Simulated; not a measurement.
Entries from a set of simulations; values are calculated unless marked as measured.

## Relaxing 2H-MoTe2/1T-ZrS2 heterobilayer (75 atoms)

The cell holds 75 atoms: 13 Mo, 26 Te, 12 Zr and 24 S. Its edges and angles: a = 12.685 Å, b = 12.685 Å, c = 23.810 Å, α = 90.0°, β = 90.0°, γ = 120.0°. It derives from Te2Mo and ZrS2. 13 cells of 2H-MoTe2 (a = 3.52 A, strained -0.05 %) and 12 cells of 1T-ZrS2 (a = 3.66 A, +0.05 %) on one hexagonal cell, twist 16.10 deg; facing atoms 3.29 A apart; 14 A of vacuum; displaced by a Gaussian of 0.01 A; then relaxed. Regions: layer 1, 39 atoms (13 Mo and 26 Te); layer 2, 36 atoms (12 Zr and 24 S). Vacuum lies along c.

| Item | Value |
| --- | --- |
| method | Kohn-Sham DFT, PBE+D3(BJ), PAW (set soft_2, large core), plane waves |
| program | unnamed code |
| settings of one run | cutoff 420 eV, 1×1×1 k-mesh, Gaussian occupations, smearing width 0.05 eV, threads 4, repeats 1×1×1 |
| cost | 4 runs, 3.6 min in all on 4 threads of Arm Neoverse V2, shared host (the runs of this entry) |
| notes | One k-point samples the zone, so gaps and level spacings can miss the band edges. The program’s warnings: datasets by core. Spin–orbit coupling is left out, which matters for the levels of the heavy elements. |
| energy change in the relaxation | -2.454 meV/atom |
| r.m.s. displacement | 0.032 Å |
| largest displacement | 0.091 Å |
| free energy per atom | -3532.6542 eV/atom |
| r.m.s. force component | 0.01012 eV/Å |
| spacing of highest filled and lowest empty level | 0.2527 eV |
| wall time of the 3 DFT runs | 3.6 min |

Relaxation lowers the energy by 2.45 meV/atom and moves atoms by 0.032 Å r.m.s.; the r.m.s. force component goes from 0.15 to 0.010 eV/Å. By the final cutoffs no bond was broken or made. First to last step the energy falls by 0.184 eV; the largest move, 0.09 Å, is that of S57.

[Hosts, paths, dates, database ids (printed as entryN), source tags and the programs' standing remarks are cut or masked in the printed files.]
